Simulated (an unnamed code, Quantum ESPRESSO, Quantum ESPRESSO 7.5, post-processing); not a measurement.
**Screening and band shifts of Ga2SSe, 1 layer**

Aim: how Ga2SSe, 1 layer screens a field along its normal, and what the field does to its bands.

Method: plane-wave DFT, RPBE, GBRV ultrasoft pseudopotentials made under PBE (geometry and cross-check by the unnamed code with PAW datasets; geometry under PBE), in Quantum ESPRESSO 7.5.

Report form: the programs' logs are mostly left out.

## Step 1: Set-up

The cell holds 4 atoms: 1 Se, 2 Ga and 1 S. Cell: a = 3.705 Å, b = 3.705 Å, c = 21.480 Å, α = 90.0°, β = 90.0°, γ = 120.0°. It derives from Ga2SSe. Vacuum lies along c.

## Step 2: Geometry from the unnamed code

A relaxation in the unnamed code fixes the structure of this slab for the runs on it.

The input, input.yaml:

```yaml
crystal:
  lattice:
    - [3.705, 0.0, 0.0]
    - [-1.8525, 3.208624121, 0.0]
    - [0.0, 0.0, 21.4796752986]
  atoms:
    - { symbol: Se, position: [0.3333333333, 0.6666666667, 0.3957229279] }
    - { symbol: Ga, position: [0.0, 0.0, 0.4513335359] }
    - { symbol: Ga, position: [0.0, 0.0, 0.564929294] }
    - { symbol: S, position: [0.3333333333, 0.6666666667, 0.6042770721] }
kpoints:
  mp_grid: { grid: [12, 12, 1] }
hamiltonian:
  xc: pbe
scf:
  occupations: { method: fermi_dirac, width: 0.05 }
  convergence: { dr2_threshold: 1.0e-08 }
efield:
  axis: 3
  dipole_correction: true
  ramp_position: 0.97
  ramp_width: 0.04
relax:
  f_tol: 0.01
  cell: { fix: [c, alpha, beta] }
output:
  write_potential: true
  write_density: true
  volumetric_format: npy
```

Launch:

```
$ dft run input.yaml --threads 4 --pin off --max-ram 8192MiB --backend cpu --events-out ev --progress --plain --runs-dir out
```

Elapsed: 27 s, on 4 threads of Arm Neoverse N1, shared host; peak memory 0.64 GiB.

The steps of the relaxation:

```tsv
step	energy less that of the first step (eV)	largest force component (eV/Å)	pressure (GPa)	volume (Å³)
1	0.0000	1.4630	1.38	255.35
2	-0.1534	0.2328	0.31	253.57
3	-0.1607	0.0678	0.09	257.06
4	-0.1610	0.0099	0.01	257.61
5*	-0.1612	0.0100	0.01	257.61
```

Relaxation steps marked * repeat the geometry before them on a plane-wave basis chosen anew for their cell, so energy and pressure can jump there.

Forces are held to the 6 operations that the run works with; a distortion that breaks them can't arise in this run.

```tsv
cell as run	before	after	change
a (Å)	3.705	3.721	+0.4 %
b (Å)	3.705	3.721	+0.4 %
```

The atoms that moved most (Å, along periodic axes as changes of fractional coordinates times the final cell, across vacuum about the mean position):

```tsv
atom	dx	dy	dz	length
S4	0.000	0.000	0.166	0.166
Se1	0.000	0.000	-0.077	0.077
Ga2	0.000	0.000	-0.059	0.059
Ga3	0.000	0.000	-0.030	0.030
```

Final coordinates:

```cif
data_structure
_symmetry_space_group_name_H-M 'P 1'
_symmetry_Int_Tables_number 1
_cell_length_a 3.7214
_cell_length_b 3.7214
_cell_length_c 21.4797
_cell_angle_alpha 90.000
_cell_angle_beta 90.000
_cell_angle_gamma 120.000
_cell_volume 257.61
loop_
_atom_site_label
_atom_site_type_symbol
_atom_site_fract_x
_atom_site_fract_y
_atom_site_fract_z
_atom_site_occupancy
Se1 Se 0.33333 0.66667 0.39216 1
Ga2 Ga 0.00000 0.00000 0.44857 1
Ga3 Ga 0.00000 0.00000 0.56353 1
S4 S 0.33333 0.66667 0.61201 1
```

Numbers from this step:

```
free energy                                                      : -13939.6391 eV
Fermi energy                                                     : -0.5706 eV
gap by band count                                                : 2.021 eV
symmetry operations                                              : 6
dipole along the normal                                          : -0.01782 e·Å
vacuum level at the upper face over a Fermi level inside the gap : 5.062 eV
vacuum level at the lower face over a Fermi level inside the gap : 4.793 eV
```

## Step 3: Self-consistent run: no field

The zero-field run is the reference. tefield and dipfield are on already, so that all runs share k-points and boundary.

Level of this step: plane-wave DFT, RPBE, GBRV ultrasoft pseudopotentials made under PBE (Quantum ESPRESSO 7.5). input_dft overrides the functional of the files.

The input, f0.in:

```
&control
  prefix = 'f0'
  outdir = './out'
  pseudo_dir = './pseudo'
  calculation = 'scf'
  tprnfor = .true.
  tefield = .true.
  dipfield = .true.
/
&system
  ibrav = 0
  nat = 4
  ntyp = 3
  ecutwfc = 40
  ecutrho = 200
  input_dft = 'rpbe'
  occupations = 'smearing'
  smearing = 'fd'
  degauss = 0.004
  edir = 3
  emaxpos = 0.97
  eopreg = 0.04
  eamp = 0.0
/
&electrons
  conv_thr = 1e-09
  mixing_beta = 0.4
  electron_maxstep = 120
  mixing_mode = 'plain'
/
ATOMIC_SPECIES
  Se  78.9710  se_pbe_v1.uspp.F.UPF
  Ga  69.7230  ga_pbe_v1.4.uspp.F.UPF
  S   32.0600  s_pbe_v1.4.uspp.F.UPF
CELL_PARAMETERS angstrom
  3.72138678049363 -0.00000000000000 0.00000000000000
  -1.86069339024682 3.22281548921507 0.00000000000000
  0.00000000000000 0.00000000000000 21.47967529860000
ATOMIC_POSITIONS crystal
  Se  0.333333333333 0.666666666667 0.392157510541
  Ga  -0.000000000000 -0.000000000000 0.448568821005
  Ga  -0.000000000000 -0.000000000000 0.563530160454
  S   0.333333333333 0.666666666667 0.612006337900
K_POINTS automatic
  12 12 1 0 0 0
```

Launch:

```
$ OMP_NUM_THREADS=1 mpirun -n 4 pw.x -nk 4 -in f0.in > f0.out
```

Numbers from this step:

* free energy: -12229.8341 eV
* Fermi energy: -0.4483 eV
* dipole along the normal: -0.01832 e·Å
* valence top, on the run's zero: -1.583 eV
* conduction bottom, on the run's zero: 0.5316 eV
* gap by band count: 2.115 eV

The run needed 13 iterations to bring the estimated error under 1e-09 Ry; the largest force on any atom, held or free, is 0.20 eV/Å.

## Step 4: Electrostatic potential

plot_num = 11 writes the bare and Hartree potential. It leaves out exchange and correlation, which fade slowly, so it flattens close to the surface.

The input, f0.pot.in:

```
&inputpp
  prefix = 'f0'
  outdir = './out'
  filplot = 'f0.pot.dat'
  plot_num = 11
/
```

Launch:

```
$ OMP_NUM_THREADS=1 mpirun -n 4 pp.x -in f0.pot.in > f0.pot.out
```

Read from the output:

```
slope of the potential above                                          : 3.22e-5 eV/Å
upper vacuum line continued to the top atoms, over the valence top    : 6.073 eV
slope of the potential below                                          : -3.60e-5 eV/Å
lower vacuum line continued to the bottom atoms, over the valence top : 5.797 eV
vacuum level at the upper face over the valence top of the mesh       : 6.073 eV
vacuum level at the lower face over the valence top of the mesh       : 5.797 eV
```

The vacuum is flat to 0.1 meV/Å, so its level is well defined. Inside the slab the curve depends on the local part of the pseudopotentials; only the vacuum level has a meaning of its own.

## Step 5: Bands along a path: no field

A bands run reads the converged density and follows the path given under K_POINTS.

f0.bands.in is the input of step 3 with these lines changed:

```diff
@@ -1,7 +1,6 @@
 &control
-  prefix = 'f0'
+  prefix = 'f0.bands'
   outdir = './out'
   pseudo_dir = './pseudo'
-  calculation = 'scf'
-  tprnfor = .true.
+  calculation = 'bands'
   tefield = .true.
@@ -23,8 +22,9 @@
   eamp = 0.0
+  nbnd = 31
 /
 &electrons
-  conv_thr = 1e-09
+  conv_thr = 1e-07
   mixing_beta = 0.4
   electron_maxstep = 120
-  mixing_mode = 'plain'
+  mixing_mode = 'local-TF'
 /
@@ -43,3 +43,7 @@
   S   0.333333333333 0.666666666667 0.612006337900
-K_POINTS automatic
-  12 12 1 0 0 0
+K_POINTS crystal_b
+4
+  0.0000000000 0.0000000000 0.0000000000 14
+  0.5000000000 0.0000000000 0.0000000000 14
+  0.3333333333 0.3333333333 0.0000000000 14
+  0.0000000000 0.0000000000 0.0000000000 1
```

Launch:

```
$ cp -r out/f0.save out/f0.bands.save
$ cp out/f0.xml out/f0.bands.xml
$ OMP_NUM_THREADS=1 mpirun -n 4 pw.x -nk 4 -in f0.bands.in > f0.bands.out
```

This step gave:

| Property | Result |
| --- | --- |
| valence top, on the run's zero | -1.586 eV |
| gap by band count | 2.117 eV |

Band numbers count within the set of bands kept for display. The electronic bands at the labelled points (eV, zero at the highest filled level of the SCF mesh; v1 is the highest filled band, c1 the lowest empty one):

```tsv
point	v4	v3	v2	v1	c1	c2	c3	c4
Γ	-1.18	-0.25	-0.25	-0.10	2.11	3.29	4.98	4.98
halfway	-2.13	-1.79	-0.99	-0.14	2.98	3.23	5.23	5.46
M	-2.28	-1.74	-1.54	-1.20	2.37	2.61	4.50	4.81
halfway	-2.76	-2.34	-1.56	-1.22	2.93	3.26	4.83	5.27
K	-3.44	-2.12	-1.45	-1.42	2.77	3.55	4.86	5.75
halfway	-2.34	-2.03	-1.66	-0.20	3.55	3.68	4.67	5.60
Γ	-1.18	-0.25	-0.25	-0.10	2.11	3.29	4.98	4.98
```

Along this path the valence top lies between K and Γ and the conduction bottom at Γ.

## Step 6: Ground state: field 0.1 V/Å

eamp is the field in Hartree atomic units (1 a.u. = 51.42 V/Å). With dipfield on, it is the field in the vacuum beside an isolated sheet. The run starts from the density of the one before.

f1.in is the input of step 3 with these lines changed:

```diff
@@ -1,3 +1,3 @@
 &control
-  prefix = 'f0'
+  prefix = 'f1'
   outdir = './out'
@@ -22,3 +22,3 @@
   eopreg = 0.04
-  eamp = 0.0
+  eamp = 0.00194469
 /
@@ -29,2 +29,3 @@
   mixing_mode = 'plain'
+  startingpot = 'file'
 /
```

Launch:

```
$ cp -r out/f0.save out/f1.save
$ OMP_NUM_THREADS=1 mpirun -n 4 pw.x -nk 4 -in f1.in > f1.out
```

Numbers from this step:

```
free energy                          : -12229.8344 eV
Fermi energy                         : -0.431 eV
dipole along the normal              : 0.02502 e·Å
valence top, on the run's zero       : -1.569 eV
conduction bottom, on the run's zero : 0.5469 eV
gap by band count                    : 2.116 eV
```

The dipole goes from -0.0183 to 0.0250 e Å, 0.4335 e Å per V/Å.

## Step 7: Electrostatic potential

The input, f1.pot.in:

```
&inputpp
  prefix = 'f1'
  outdir = './out'
  filplot = 'f1.pot.dat'
  plot_num = 11
/
```

Launch:

```
$ OMP_NUM_THREADS=1 mpirun -n 4 pp.x -in f1.pot.in > f1.pot.out
```

Numbers from this step:

* slope of the potential above: 0.1000 eV/Å
* upper vacuum line continued to the top atoms, over the valence top: 5.989 eV
* slope of the potential below: 0.09996 eV/Å
* lower vacuum line continued to the bottom atoms, over the valence top: 5.894 eV

The slope in the vacuum is 0.100 eV/Å for an applied 0.10 V/Å, as it should be.

## Step 8: Self-consistent run: field 0.2 V/Å

f2.in is the input of step 6 with these lines changed:

```diff
@@ -1,3 +1,3 @@
 &control
-  prefix = 'f1'
+  prefix = 'f2'
   outdir = './out'
@@ -22,3 +22,3 @@
   eopreg = 0.04
-  eamp = 0.00194469
+  eamp = 0.00388938
 /
```

Launch:

```
$ cp -r out/f0.save out/f2.save
$ OMP_NUM_THREADS=1 mpirun -n 4 pw.x -nk 4 -in f2.in > f2.out
```

Read from the output:

```
free energy                          : -12229.8391 eV
Fermi energy                         : -0.415 eV
dipole along the normal              : 0.06839 e·Å
valence top, on the run's zero       : -1.557 eV
conduction bottom, on the run's zero : 0.5605 eV
gap by band count                    : 2.117 eV
```

The dipole goes from -0.0183 to 0.0684 e Å, 0.4336 e Å per V/Å.

## Step 9: Electrostatic potential

The input, f2.pot.in:

```
&inputpp
  prefix = 'f2'
  outdir = './out'
  filplot = 'f2.pot.dat'
  plot_num = 11
/
```

Launch:

```
$ OMP_NUM_THREADS=1 mpirun -n 4 pp.x -in f2.pot.in > f2.pot.out
```

This step gave:

| Item | Value |
| --- | --- |
| slope of the potential above | 0.2000 eV/Å |
| upper vacuum line continued to the top atoms, over the valence top | 5.907 eV |
| slope of the potential below | 0.1999 eV/Å |
| lower vacuum line continued to the bottom atoms, over the valence top | 5.994 eV |

The slope in the vacuum is 0.200 eV/Å for an applied 0.20 V/Å, as it should be.

## Step 10: Bands along a path: field 0.2 V/Å

f2.bands.in is the input of step 5 with these lines changed:

```diff
@@ -1,3 +1,3 @@
 &control
-  prefix = 'f0.bands'
+  prefix = 'f2.bands'
   outdir = './out'
@@ -21,3 +21,3 @@
   eopreg = 0.04
-  eamp = 0.0
+  eamp = 0.00388938
   nbnd = 31
```

Launch:

```
$ cp -r out/f2.save out/f2.bands.save
$ cp out/f2.xml out/f2.bands.xml
$ OMP_NUM_THREADS=1 mpirun -n 4 pw.x -nk 4 -in f2.bands.in > f2.bands.out
```

Read from the output:

| Property | Result |
| --- | --- |
| valence top, on the run's zero | -1.560 eV |
| gap by band count | 2.120 eV |

Band numbers count within the set of bands kept for display. Electronic bands along the path, in eV, zero at the highest filled level of the SCF mesh; v1 is the highest filled band, c1 the lowest empty one:

```tsv
point	v4	v3	v2	v1	c1	c2	c3	c4
Γ	-1.14	-0.29	-0.29	-0.10	2.12	3.28	4.70	4.99
halfway	-2.14	-1.76	-1.02	-0.15	2.99	3.21	5.18	5.43
M	-2.24	-1.74	-1.58	-1.21	2.38	2.59	4.49	4.81
halfway	-2.78	-2.34	-1.57	-1.22	2.93	3.26	4.82	5.27
K	-3.47	-2.11	-1.47	-1.42	2.76	3.55	4.86	5.75
halfway	-2.31	-2.03	-1.69	-0.21	3.56	3.67	4.65	5.54
Γ	-1.14	-0.29	-0.29	-0.10	2.12	3.28	4.70	4.99
```

Upper empty bands that drop with the field can be states of the vacuum, held by the sawtooth; they depend on the cell's width.

Along this path the valence top lies between K and Γ and the conduction bottom at Γ.

## Step 11: Ground state: field 0.3 V/Å

f3.in is the input of step 8 with these lines changed:

```diff
@@ -1,3 +1,3 @@
 &control
-  prefix = 'f2'
+  prefix = 'f3'
   outdir = './out'
@@ -22,3 +22,3 @@
   eopreg = 0.04
-  eamp = 0.00388938
+  eamp = 0.00583407
 /
```

Launch:

```
$ cp -r out/f0.save out/f3.save
$ OMP_NUM_THREADS=1 mpirun -n 4 pw.x -nk 4 -in f3.in > f3.out
```

Read from the output:

- free energy: -12229.8481 eV
- Fermi energy: -0.4005 eV
- dipole along the normal: 0.1118 e·Å
- valence top, on the run's zero: -1.545 eV
- conduction bottom, on the run's zero: 0.5722 eV
- gap by band count: 2.117 eV

The dipole goes from -0.0183 to 0.1118 e Å, 0.4337 e Å per V/Å.

## Step 12: Potential by pp.x

The input, f3.pot.in:

```
&inputpp
  prefix = 'f3'
  outdir = './out'
  filplot = 'f3.pot.dat'
  plot_num = 11
/
```

Launch:

```
$ OMP_NUM_THREADS=1 mpirun -n 4 pp.x -in f3.pot.in > f3.pot.out
```

This step gave:

- slope of the potential above: 0.3000 eV/Å
- upper vacuum line continued to the top atoms, over the valence top: 5.825 eV
- slope of the potential below: 0.2999 eV/Å
- lower vacuum line continued to the bottom atoms, over the valence top: 6.095 eV

The slope in the vacuum is 0.300 eV/Å for an applied 0.30 V/Å, as it should be.

Each curve counts from the valence top of its own run.

The runs together. The potential energy by z:

```tsv
z (Å)	potential at 0 V/Å (eV)	potential at 0.1 V/Å (eV)	potential at 0.2 V/Å (eV)	potential at 0.3 V/Å (eV)
0	5.87	5.49	5.13	4.76
2	5.80	5.25	4.71	4.17
4	5.80	5.45	5.11	4.77
6	5.76	5.61	5.47	5.32
8	-5.52	-5.55	-5.57	-5.59
10	-4.86	-4.87	-4.88	-4.89
12	-7.36	-7.35	-7.33	-7.32
14	3.26	3.29	3.33	3.37
16	6.07	6.27	6.47	6.68
18	6.07	6.47	6.88	7.28
20	6.07	6.67	7.28	7.88
```

## Step 13: Band structure: field 0.3 V/Å

f3.bands.in is the input of step 10 with these lines changed:

```diff
@@ -1,3 +1,3 @@
 &control
-  prefix = 'f2.bands'
+  prefix = 'f3.bands'
   outdir = './out'
@@ -21,3 +21,3 @@
   eopreg = 0.04
-  eamp = 0.00388938
+  eamp = 0.00583407
   nbnd = 31
```

Launch:

```
$ cp -r out/f3.save out/f3.bands.save
$ cp out/f3.xml out/f3.bands.xml
$ OMP_NUM_THREADS=1 mpirun -n 4 pw.x -nk 4 -in f3.bands.in > f3.bands.out
```

Numbers from this step:

* valence top, on the run's zero: -1.548 eV
* conduction bottom, on the run's zero: 0.5724 eV
* gap by band count: 2.120 eV

Band numbers count within the set of bands kept for display. Electronic bands along the path, in eV, zero at the highest filled level of the SCF mesh; v1 is the highest filled band, c1 the lowest empty one:

```tsv
point	v4	v3	v2	v1	c1	c2	c3	c4
Γ	-1.12	-0.31	-0.31	-0.10	2.12	3.27	4.34	4.99
halfway	-2.14	-1.74	-1.04	-0.15	3.00	3.20	5.05	5.36
M	-2.23	-1.74	-1.60	-1.21	2.39	2.58	4.48	4.81
halfway	-2.78	-2.34	-1.57	-1.23	2.92	3.26	4.82	5.27
K	-3.48	-2.11	-1.47	-1.42	2.76	3.54	4.85	5.75
halfway	-2.29	-2.04	-1.71	-0.21	3.56	3.66	4.63	5.42
Γ	-1.12	-0.31	-0.31	-0.10	2.12	3.27	4.34	4.99
```

Upper empty bands that drop with the field can be states of the vacuum, held by the sawtooth; they depend on the cell's width.

Along this path the valence top lies between K and Γ and the conduction bottom at Γ.

## Step 14: Valence density

The density shows how far the electrons spill into the vacuum.

The input, f0.rho.in:

```
&inputpp
  prefix = 'f0'
  outdir = './out'
  filplot = 'f0.rho.dat'
  plot_num = 0
/
```

Launch:

```
$ OMP_NUM_THREADS=1 mpirun -n 4 pp.x -in f0.rho.in > f0.rho.out
```

Numbers from this step:

```
electrons by integration : 50.00 e
```

Mean over planes. Valence density, planar mean against z:

z (Å), valence density, planar mean (e/Å³) and a bar:
```
        5       0.00 
        6       0.00 
        7       0.03 
        8       0.26 ####
        9       0.43 ######
       10       0.77 ###########
       11       0.10 #
       12       2.16 ##############################
       13       0.39 #####
       14       0.14 ##
       15       0.01 
       16       0.00 
       17       0.00
```

Valence density in the ca plane at fractional y = 0.667, with atoms of Se and S within 0.2 Å of it. It is the smooth field of the valence electrons, not physical close to the nuclei.

Values in units of 1e-1 e/Å³, 6 rows by 16 columns, each cell a mean:
```
0.0 0.0 0.0 0.0 0.0 0.0 0.2 1.1 2.1 1.5 1.3 2.0 1.1 0.2 0.0 0.0
0.0 0.0 0.0 0.0 0.0 0.0 0.4 1.7 2.3 1.3 1.1 2.1 1.7 0.4 0.0 0.0
0.0 0.0 0.0 0.0 0.0 0.1 1.7 6.1 4.2 0.8 0.7 4.0 7.1 1.7 0.1 0.0
0.0 0.0 0.0 0.0 0.0 0.2 3.7 8.3 5.1 0.7 0.6 6.3 8.9 4.1 0.1 0.0
0.0 0.0 0.0 0.0 0.0 0.1 3.1 7.1 5.2 0.8 0.6 5.9 9.3 3.4 0.1 0.0
0.0 0.0 0.0 0.0 0.0 0.1 1.0 4.4 3.3 1.0 0.8 3.0 4.5 1.0 0.1 0.0
```
Columns run along c (16.0 Å, from fractional 0.05 to 0.79 of the cell), rows up along a (3.7 Å). Atoms in or near the plane, at fractional coordinates: Se at (0.39, 0.33), S at (0.61, 0.33).

The density integrates to 50.000 electrons, as the 50 of the input ask.

## Step 15: Valence density

The input, f2.rho.in:

```
&inputpp
  prefix = 'f2'
  outdir = './out'
  filplot = 'f2.rho.dat'
  plot_num = 0
/
```

Launch:

```
$ OMP_NUM_THREADS=1 mpirun -n 4 pp.x -in f2.rho.in > f2.rho.out
```

## Step 16: Charge moved by a field of 0.2 V/Å

Numbers from this step:

* largest charge moved across a plane: 0.001112 e/Å²
* dipole step: -1.308 eV

The planar mean by z:

```tsv
z (Å)	planar mean (e/Å³)
2.0	3.0e-8
2.5	8.6e-8
3.0	2.5e-7
3.5	7.3e-7
4.0	2.2e-6
4.5	6.3e-6
5.0	1.8e-5
5.5	4.7e-5
6.0	1.1e-4
6.5	2.7e-4
7.0	5.6e-4
7.5	7.0e-4
8.0	3.0e-4
8.5	1.8e-4
9.0	2.3e-5
9.5	-2.8e-4
10.0	-6.9e-5
10.5	1.4e-4
11.0	-7.3e-5
11.5	-8.5e-5
12.0	1.9e-4
12.5	5.1e-5
13.0	-1.8e-4
13.5	-3.5e-4
14.0	-7.1e-4
14.5	-5.3e-4
15.0	-2.3e-4
15.5	-9.3e-5
16.0	-3.4e-5
16.5	-1.2e-5
17.0	-3.6e-6
17.5	-1.1e-6
18.0	-3.2e-7
18.5	-9.6e-8
19.0	-2.8e-8
```

The running integral, electrons below z oscillates, so the rows of the table below give means over windows of 1 Å about each position, cut where the curve ends. Its maxima inside the range that stand out by 2 % of the span (Å: e/Å²): 8.9: 0.00111, 10.9: 0.00101, 12.5: 0.00108. Its minima: 10.1: 9.4e-4, 11.5: 9.4e-4.

Running integral, electrons below z against z; means over each step:

z (Å), running integral, electrons below z (e/Å²) and a bar:
```
        2    0.00000 
        3    0.00000 
        4    0.00000 
        5    0.00001 
        6    0.00008 ##
        7    0.00041 ###########
        8    0.00094 ##########################
        9    0.00109 ##############################
       10    0.00097 ###########################
       11    0.00099 ###########################
       12    0.00100 ############################
       13    0.00101 ############################
       14    0.00059 ################
       15    0.00013 ###
       16    0.00002 
       17    0.00000 
       18    0.00000 
       19    0.00000
```

[end of part 1 of 2]

[Logs are printed without paths, hosts, clocks, repeated set-up lines and the standing remarks that a program may print on its own settings, such as how far it seeks lower states.]

[Hosts, paths, dates, database ids (printed as entryN), source tags and the programs' standing remarks are cut or masked in the printed files.]

[Maps of the electrostatic potential energy from the unnamed code leave out the sawtooth potential of an applied field or a dipole correction, so their vacuum need not be flat; planar profiles and work functions include it.]
